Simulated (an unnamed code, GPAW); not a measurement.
**Optical response of RbZnBr3 (model structure)**

Aim: the dielectric function of RbZnBr3 (model structure), and the optical constants that follow from it. The cell was made here by substitution or stacking, whether or not such a phase is known. It was built so: All Cs replaced by Rb and Hg replaced by Zn in the Pm-3m structure of CsHgBr3. The cell is first relaxed with the unnamed code.

Program: GPAW 26.7.0. Level of theory: DFT, PBE, plane-wave PAW (GPAW data sets), scalar-relativistic, RPA, optical limit. Results are calculated unless marked as measured.

## Step 1: The structure

Symmetry: Pm-3m, No. 221, cubic system. The conventional cell has a = 5.530 Å, b = 5.530 Å, c = 5.530 Å, α = 90.00°, β = 90.00°, γ = 90.00°. Nearest to Rb lie 12 Br at 3.91 Å. Nearest to Br lie 2 Zn at 2.77 Å and 4 Rb at 3.91 Å. Zn has 6 Br at 2.77 Å nearest. All Cs replaced by Rb and Hg replaced by Zn in the Pm-3m structure of CsHgBr3. Farther neighbours and most contacts between anions are not listed.

## Step 2: Relaxation

Spectra hang on bond lengths, so the cell is first brought to its minimum.

This step: DFT, PBE, plane-wave PAW, default files, scalar-relativistic, relaxation (unnamed code).

The input, input.yaml:

```yaml
crystal:
  lattice:
    - [5.53010598, 0.0, 0.0]
    - [0.0, 5.53010598, 0.0]
    - [0.0, 0.0, 5.53010598]
  atoms:
    - { symbol: Rb, position: [0.0, 0.0, 0.0] }
    - { symbol: Br, position: [0.5, 0.5, 0.0] }
    - { symbol: Br, position: [0.5, 0.0, 0.5] }
    - { symbol: Br, position: [0.0, 0.5, 0.5] }
    - { symbol: Zn, position: [0.5, 0.5, 0.5] }
kpoints:
  mp_grid: { grid: [4, 4, 4] }
scf:
  occupations: { method: fermi_dirac, width: 0.05 }
hamiltonian:
  xc: pbe
output:
  forces: true
  stress: true
  write_density: true
  write_potential: true
  elf: true
  volumetric_format: npy
relax:
  f_tol: 0.02
  max_steps: 50
  cell: {}
```

Run with:

```
$ dft run input.yaml --threads 1 --pin off --max-ram 4096MiB --backend cpu --events-out ev --progress --plain --runs-dir out
```

Numbers of over 12 decimals in the logs are rounded to 6 here.

The log of the run:

```text
Engine: dft, x86_64-unknown-linux-gnu
Pseudopotentials: kind: paw
Pseudopotential: Rb, paw, valence charge 9, recommended cutoff 420 eV (normal), Rb.paw
Pseudopotential: Br, paw, valence charge 7, recommended cutoff 420 eV (normal), Br.paw
Pseudopotential: Zn, paw, valence charge 12, recommended cutoff 420 eV (normal), Zn.paw
Functional definition: PBE
  parameter kappa = 0.804
  parameter beta = 0.066725
  exchange = pbe_x(kappa = kappa, mu = beta*pi^2/3)
  correlation = pbe_c(beta = beta)
Crystal: 5 atoms, lattice volume = 169.122 Å³
Basis set: ecut = 420 eV, 3287 PW (Γ), exchange–correlation on 80×80×80 points (8 copies of the dense FFT grid, shifted against one another)
Bands: 26, of which v1, the nominal top of the filled ones, is band 21 counted from 1 (20 counted from 0)
Symmetry: 48 space group operations
Space group: Pm-3m (ITA 221), of the structure as read, at distance tolerance 5.5e-5 Å
k-points: 10 of 64
Non-local potential: Rb, projectors of the file, l = 0: 3, l = 1: 2, l = 2: 2
Non-local potential: Br, projectors of the file, l = 0: 2, l = 1: 2, l = 2: 2
Non-local potential: Zn, projectors of the file, l = 0: 2, l = 1: 2, l = 2: 3, l = 3: 1
PAW form: soft (Blöchl's): semilocal exchange-correlation on the pseudo side does not see the compensation charge
PAW one-centre angular grid: Rb, 110 points (default); XC on 64 Gauss nodes
PAW one-centre angular grid: Br, 110 points (default); XC on 64 Gauss nodes
PAW one-centre angular grid: Zn, 590 points (default); XC on 64 Gauss nodes
Initial density: superposition of atomic densities (neutral atoms: chi_scale 0, normalization atom), corrected by the library's trained network
Initial wavefunctions: pseudopotential atomic-orbital guess
Functional: x = pbe(κ = 0.804, μ = 0.219515), c = pbe(β = 0.066725)
SCF iter   1: F=—  HF=-14941.535800 eV  |F-HF|=—  |Δ(HF+E_count)|=         —  Δρ=1.07e-3  dr2=1.85e-3  ethr=1.77e-3  ⟨swp⟩=10.1  Hψ=1428  notcnv=0
preconditioner: auto → Resta (q_TF=auto, 2.163 Å⁻¹)  ε∞=3.6  [insulator: Δε(μ)=1.311 eV  Ē_g=11.301 eV  σ=0.050 eV  W_gap=0.91  n_scr=26 (ndim 8)  ℏωp=18.1 eV  f_vac=0.045  D(μ)=0.58/eV (n_scr^D=0)  ε∞_Penn≈3.6]
SCF iter   2: F=—  HF=-14941.535398 eV  |F-HF|=—  |Δ(HF+E_count)|=   4.02e-4  Δρ=3.80e-4  dr2=2.52e-4  ethr=4.40e-6  ⟨swp⟩=2.9  Hψ=640  notcnv=0  defer=1
SCF iter   3: F=—  HF=-14941.535434 eV  |F-HF|=—  |Δ(HF+E_count)|=   3.59e-5  Δρ=2.05e-4  dr2=9.08e-5  ethr=6.01e-7  ⟨swp⟩=2.3  Hψ=420  notcnv=0  defer=1
SCF iter   4: F=—  HF=-14941.535433 eV  |F-HF|=—  |Δ(HF+E_count)|=   2.68e-7  Δρ=6.50e-5  dr2=7.54e-6  ethr=2.16e-7  ⟨swp⟩=2.0  Hψ=389  notcnv=0  defer=1
SCF iter   5: F=—  HF=-14941.535445 eV  |F-HF|=—  |Δ(HF+E_count)|=   1.15e-5  Δρ=2.43e-5  dr2=1.63e-6  ethr=1.79e-8  ⟨swp⟩=2.0  Hψ=421  notcnv=0  defer=1
SCF iter   6: F=—  HF=-14941.535446 eV  |F-HF|=—  |Δ(HF+E_count)|=   1.21e-6  Δρ=1.09e-5  dr2=1.91e-7  ethr=3.87e-9  ⟨swp⟩=2.0  Hψ=423  notcnv=0  defer=1
SCF iter   7: F=-14941.535446 eV  HF=-14941.535446 eV  |F-HF|=1.27e-9  |Δ(HF+E_count)|=   3.70e-8  Δρ=1.93e-6  dr2=7.65e-9  ethr=2.38e-10  ⟨swp⟩=9.4  Hψ=1925  notcnv=0
SCF 1 converged in 7 iterations: F = -14941.535446 eV  dr2 = 7.65e-9
  greatest PAW one-centre occupation: 0.987 electrons in one spin orbital (limit 2), on the Zn atom at site 4 (counted from 0), in its partial waves of l = 2
relax step   1: F+E_penalty+E_count = -14941.53544594 eV  Δ(F+E_penalty+E_count) = +0.000e0 eV  max|allowed force component| = 2.073e-29 eV/Å  Δτ_max = 0.0000 Å  P = -2.384 GPa  Ω = 169.122 Å³  (7 SCF iters, dr2 threshold 1.00e-7 eV, accepted)
Crystal: 5 atoms, lattice volume = 159.185 Å³
Basis set: ecut = 420 eV, 3119 PW (Γ), exchange–correlation on 80×80×80 points (8 copies of the dense FFT grid, shifted against one another)
Initial density: handed on by an earlier stage of this run
Initial wavefunctions: those handed on with the density
iter 1 solved again at ethr=1.76e-5 eV; its pass at ethr=3.10e-3 eV (dr2=7.38e-3 eV) is discarded
SCF iter   1: F=—  HF=-14941.656239 eV  |F-HF|=—  |Δ(HF+E_count)|=         —  Δρ=1.62e-3  dr2=7.31e-3  ethr=1.76e-5  ⟨swp⟩=2.0  Hψ=1585  notcnv=0
preconditioner: auto → Resta (q_TF=auto, 2.185 Å⁻¹)  ε∞=3.6  [insulator: Δε(μ)=1.446 eV  Ē_g=11.494 eV  σ=0.050 eV  W_gap=0.88  n_scr=26 (ndim 8)  ℏωp=18.6 eV  f_vac=0.029  D(μ)=0.58/eV (n_scr^D=0)  ε∞_Penn≈3.6]
SCF iter   2: F=—  HF=-14941.653912 eV  |F-HF|=—  |Δ(HF+E_count)|=   2.33e-3  Δρ=7.30e-4  dr2=2.08e-3  ethr=1.74e-5  ⟨swp⟩=2.2  Hψ=354  notcnv=0
SCF iter   3: F=—  HF=-14941.653149 eV  |F-HF|=—  |Δ(HF+E_count)|=   7.62e-4  Δρ=4.85e-4  dr2=8.09e-4  ethr=4.96e-6  ⟨swp⟩=2.2  Hψ=375  notcnv=0
SCF iter   4: F=—  HF=-14941.652827 eV  |F-HF|=—  |Δ(HF+E_count)|=   3.23e-4  Δρ=2.21e-4  dr2=9.56e-5  ethr=1.93e-6  ⟨swp⟩=2.0  Hψ=401  notcnv=0
SCF iter   5: F=—  HF=-14941.652796 eV  |F-HF|=—  |Δ(HF+E_count)|=   3.05e-5  Δρ=3.04e-5  dr2=1.88e-6  ethr=2.28e-7  ⟨swp⟩=2.9  Hψ=517  notcnv=0
SCF iter   6: F=-14941.652798 eV  HF=-14941.652798 eV  |F-HF|=6.42e-8  |Δ(HF+E_count)|=   1.62e-6  Δρ=8.81e-6  dr2=1.21e-7  ethr=1.19e-9  ⟨swp⟩=10.3  Hψ=2098  notcnv=0
SCF 2 converged in 6 iterations: F = -14941.652798 eV  dr2 = 1.21e-7
relax step   2: F+E_penalty+E_count = -14941.65279767 eV  Δ(F+E_penalty+E_count) = -1.174e-1 eV  max|allowed force component| = 3.950e-29 eV/Å  Δτ_max = 0.0000 Å  P = -1.294 GPa  Ω = 159.185 Å³  energy of the carried Pulay correction = +1.115e-3 eV  (6 SCF iters, dr2 threshold 5.00e-7 eV, accepted)
Crystal: 5 atoms, lattice volume = 148.805 Å³
Basis set: ecut = 420 eV, 2945 PW (Γ), exchange–correlation on 80×80×80 points (8 copies of the dense FFT grid, shifted against one another)
iter 1 solved again at ethr=1.85e-5 eV; its pass at ethr=3.10e-3 eV (dr2=7.78e-3 eV) is discarded
SCF iter   1: F=—  HF=-14941.690639 eV  |F-HF|=—  |Δ(HF+E_count)|=         —  Δρ=1.76e-3  dr2=7.74e-3  ethr=1.85e-5  ⟨swp⟩=2.1  Hψ=1651  notcnv=0
preconditioner: auto → Kerker (q_TF=auto, 2.210 Å⁻¹)  [metal: Δε(μ)=0.151 eV  Ē_g=11.695 eV  σ=0.050 eV  W_gap=0.47  n_scr=26 (ndim 8)  ℏωp=19.3 eV  f_vac=0.023  D(μ)=0.45/eV (n_scr^D=0)]
SCF iter   2: F=—  HF=-14941.688773 eV  |F-HF|=—  |Δ(HF+E_count)|=   1.87e-3  Δρ=8.85e-4  dr2=3.54e-3  ethr=1.84e-5  ⟨swp⟩=2.0  Hψ=310  notcnv=0
preconditioner: auto → Resta (q_TF=auto, 2.210 Å⁻¹)  ε∞=3.7  [insulator: Δε(μ)=0.169 eV  Ē_g=11.675 eV  σ=0.050 eV  W_gap=0.53  n_scr=26 (ndim 8)  ℏωp=19.3 eV  f_vac=0.023  D(μ)=0.41/eV (n_scr^D=0)  ε∞_Penn≈3.7]
SCF iter   3: F=—  HF=-14941.687472 eV  |F-HF|=—  |Δ(HF+E_count)|=   1.30e-3  Δρ=6.04e-4  dr2=1.24e-3  ethr=8.42e-6  ⟨swp⟩=2.0  Hψ=353  notcnv=0
SCF iter   4: F=—  HF=-14941.686950 eV  |F-HF|=—  |Δ(HF+E_count)|=   5.22e-4  Δρ=2.81e-4  dr2=1.27e-4  ethr=2.96e-6  ⟨swp⟩=2.1  Hψ=426  notcnv=0
SCF iter   5: F=—  HF=-14941.686951 eV  |F-HF|=—  |Δ(HF+E_count)|=   7.58e-7  Δρ=3.88e-5  dr2=2.61e-6  ethr=3.02e-7  ⟨swp⟩=2.4  Hψ=460  notcnv=0
SCF iter   6: F=-14941.686952 eV  HF=-14941.686952 eV  |F-HF|=4.42e-8  |Δ(HF+E_count)|=   1.92e-6  Δρ=8.29e-6  dr2=1.16e-7  ethr=1.19e-9  ⟨swp⟩=10.8  Hψ=2134  notcnv=0
SCF 3 converged in 6 iterations: F = -14941.686952 eV  dr2 = 1.16e-7
relax step   3: F+E_penalty+E_count = -14941.68695247 eV  Δ(F+E_penalty+E_count) = -3.415e-2 eV  max|allowed force component| = 1.966e-30 eV/Å  Δτ_max = 0.0000 Å  P = +0.391 GPa  Ω = 148.805 Å³  energy of the carried Pulay correction = +2.353e-3 eV  (6 SCF iters, dr2 threshold 5.00e-7 eV, accepted)
[...]
relax step   4: F+E_penalty+E_count = -14941.68912722 eV  Δ(F+E_penalty+E_count) = -2.175e-3 eV  max|allowed force component| = 1.191e-29 eV/Å  Δτ_max = 0.0000 Å  P = -0.041 GPa  Ω = 151.091 Å³  energy of the carried Pulay correction = +2.074e-3 eV  (5 SCF iters, dr2 threshold 3.82e-7 eV, accepted)
Basis set: ecut = 420 eV, 2945 PW (Γ), exchange–correlation on 72×72×72 points (8 copies of the dense FFT grid, shifted against one another)
Initial wavefunctions: pseudopotential atomic-orbital guess (no wavefunctions were taken with the density)
iter 1 solved again at ethr=3.15e-7 eV; its pass at ethr=3.10e-3 eV (dr2=1.32e-4 eV) is discarded
SCF iter   1: F=—  HF=-14941.686825 eV  |F-HF|=—  |Δ(HF+E_count)|=         —  Δρ=9.53e-5  dr2=4.14e-6  ethr=3.15e-7  ⟨swp⟩=3.7  Hψ=2227  notcnv=0
preconditioner: auto → Resta (q_TF=auto, 2.204 Å⁻¹)  ε∞=3.7  [insulator: Δε(μ)=1.473 eV  Ē_g=11.643 eV  σ=0.050 eV  W_gap=0.55  n_scr=26 (ndim 8)  ℏωp=19.1 eV  f_vac=0.029  D(μ)=0.48/eV (n_scr^D=0)  ε∞_Penn≈3.7]
SCF iter   2: F=—  HF=-14941.686883 eV  |F-HF|=—  |Δ(HF+E_count)|=   5.79e-5  Δρ=1.27e-4  dr2=1.21e-5  ethr=9.85e-9  ⟨swp⟩=2.5  Hψ=401  notcnv=0
SCF iter   3: F=—  HF=-14941.686883 eV  |F-HF|=—  |Δ(HF+E_count)|=   1.81e-7  Δρ=2.17e-5  dr2=2.50e-7  ethr=9.85e-9  ⟨swp⟩=2.0  Hψ=369  notcnv=0
SCF iter   4: F=—  HF=-14941.686882 eV  |F-HF|=—  |Δ(HF+E_count)|=   6.20e-7  Δρ=3.00e-6  dr2=6.91e-9  ethr=5.96e-10  ⟨swp⟩=3.1  Hψ=467  notcnv=0
SCF iter   5: F=—  HF=-14941.686882 eV  |F-HF|=—  |Δ(HF+E_count)|=   3.34e-8  Δρ=8.01e-7  dr2=4.78e-10  ethr=1.64e-11  ⟨swp⟩=2.5  Hψ=475  notcnv=0
SCF iter   6: F=-14941.686882 eV  HF=-14941.686882 eV  |F-HF|=3.64e-11  |Δ(HF+E_count)|=  9.48e-10  Δρ=1.49e-7  dr2=3.77e-11  ethr=1.00e-12  ⟨swp⟩=8.2  Hψ=1638  notcnv=0
SCF 5 converged in 6 iterations: F = -14941.686882 eV  dr2 = 3.77e-11
relax step   5: F+E_penalty+E_count = -14941.68688228 eV  Δ(F+E_penalty+E_count) = +2.245e-3 eV  max|allowed force component| = 4.155e-30 eV/Å  Δτ_max = 0.0000 Å  P = -0.039 GPa  Ω = 151.091 Å³  stress off target by 3.88e-2 GPa  SCF on the basis re-selected at this cell (its energy is not comparable with the rows above)  (6 SCF iters)
basis re-selected at this cell: Δ(F+E_penalty+E_count) = +2.245e-3 eV, ΔP = +0.002 GPa vs the last step (what re-selecting the basis moved, of the pressure what is left beyond the Pulay correction that the steps carried, after the strain that the cell walked since its last selection, with what the two solves' SCF thresholds leave and, on support functions, any second-order correction that the steps lacked; it is no measure of the basis error at this ecutwfc). The dense FFT grid was sized anew with the basis: this SCF ran on 36×36×36 points, the steps before it on 40×40×40, so part of this shift can come from that change (see relax.cell in the input reference). [rest of the remark cut]
SCF converged after 6 iterations
Free energy (F): -14941.686882 eV
Harris-Foulkes:  -14941.686882 eV  (|F-HF|=3.64e-11)
Internal energy: -14941.682232 eV  (E = F + TS)
E sigma→0 (E₀):  -14941.684557 eV
Entropy (-TS):   -0.004650 eV (-0.930 meV/atom)
Fermi energy:    3.179788 eV
--- Per-component energies (eV) ---
  E_band       = -143.734099
  E_kinetic    = 722.741334
  E_local      = -3427.635222  (includes V_loc(G=0)·N_el)
  E_nonlocal   = 1002.301252
  E_hartree    = 1266.701660
  E_xc         = -1059.828736
  E_vxc        = -497.754387  (∫ρ·V_xc dr)
  E_paw        = -11190.505871  (= ΣΔE_a)
  E_vpaw       = -476.790257  (= ΣTr[D̂ρ^β])
  E_aug_tail   = -0.000318  (compensation charges beyond the density's cutoff)
  E_ewald      = -2255.456330
  E_smearing   = -0.004650  (= −TS)
  E_closure    = -0.000000  (closes the sum)
  Σ components = -14941.686882   (vs F -14941.686882, Δ=0.00e0)
--- Forces (eV/Å), atoms counted from 1 ---
  atom   1  Rb    -0.00000000     0.00000000     0.00000000
  atom   2  Br     0.00000000    -0.00000000    -0.00000000
  atom   3  Br     0.00000000    -0.00000000    -0.00000000
  atom   4  Br    -0.00000000     0.00000000    -0.00000000
  atom   5  Zn     0.00000000    -0.00000000     0.00000000
  max |Σ_I F_I| component: 1.15e-29 eV/Å
--- Stress (GPa, compression-positive) ---
       -0.038834       0.000000      -0.000000
        0.000000      -0.038834      -0.000000
       -0.000000      -0.000000      -0.038834
  P = ⅓ Tr σ = -0.0388 GPa (-0.388 kbar)
--- Band table (eV; the first three rows and the last of 10) ---
  k-point 0: bands = [... 17 lower, 2.2567, 2.5880, 2.5880, 2.5880, 3.1691, 7.6855, 9.0731, 9.0731, ... 1 higher]
  k-point 1: bands = [... 17 lower, 2.1410, 2.1410, 2.4769, 2.4769, 4.6420, 8.4581, 9.5037, 9.7461, ... 1 higher]
  k-point 2: bands = [... 17 lower, 1.9918, 2.0092, 2.3942, 2.3942, 6.2199, 9.4452, 9.8676, 10.2255, ... 1 higher]
  k-point 9: bands = [... 17 lower, 2.7389, 3.0382, 3.0382, 3.0382, 8.1632, 8.1632, 8.1632, 8.8616, ... 1 higher]
--- Relaxed structure (4 steps of the walk, 4 accepted, 1 SCFs on fresh bases) ---
  F+E_penalty+E_count = -14941.68688228 eV   max|allowed force component| = 4.155e-30 eV/Å   (the final SCF, on the basis selected at the relaxed cell)
  cell:  # Å, volume = 151.0910 Å³
    - [5.326143, 0, 0]
    - [0, 5.326143, 0]
    - [0, 0, 5.326143]
  atoms:
    - { symbol: Rb, position: [0, 0, 0] }
    - { symbol: Br, position: [0.5, 0.5, 0] }
    - { symbol: Br, position: [0.5, 0, 0.5] }
    - { symbol: Br, position: [0, 0.5, 0.5] }
    - { symbol: Zn, position: [0.5, 0.5, 0.5] }
```

Elapsed: 8.4 s, on 1 thread of Intel Xeon Platinum 8559C (Emerald Rapids), shared host; peak memory 0.45 GiB.

Relaxation path:

```csv
step,energy less that of the first step (eV),largest force component (eV/Å),pressure (GPa),volume (Å³)
1,0.0000,0.0000,-2.38,169.12
2,-0.1174,0.0000,-1.29,159.18
3,-0.1515,0.0000,0.39,148.81
4,-0.1537,0.0000,-0.04,151.09
5*,-0.1514,0.0000,-0.04,151.09
```

Relaxation steps marked * repeat the geometry before them on a plane-wave basis chosen anew for their cell, so energy and pressure can jump there.

The run keeps the 48 symmetry operations that it works with, so distortions that break them were not tested.

```csv
"conventional cell, symmetrised",before,after,change
a (Å),5.530,5.326,-3.7 %
b (Å),5.530,5.326,-3.7 %
c (Å),5.530,5.326,-3.7 %
volume (Å³/atom),33.82,30.22,-10.7 %
```

The relaxed structure:

```
Rb Br Zn
1.0
     5.32614    0.00000    0.00000
     0.00000    5.32614    0.00000
     0.00000    0.00000    5.32614
Rb Br Zn
1 3 1
Direct
  0.00000 0.00000 0.00000
  0.50000 0.50000 0.00000
  0.50000 0.00000 0.50000
  0.00000 0.50000 0.50000
  0.50000 0.50000 0.50000
```

The relaxation ends with a pressure of -0.04 GPa.

(Continued in part 2 of 3.)

[Machine, clock and banner lines and Python warnings are left out of the logs.]

[Logs are printed without paths, hosts, clocks, repeated set-up lines and the standing remarks that a program may print on its own settings, such as how far it seeks lower states.]

[Hosts, paths, dates, database ids (printed as entryN), source tags and the programs' standing remarks are cut or masked in the printed files.]
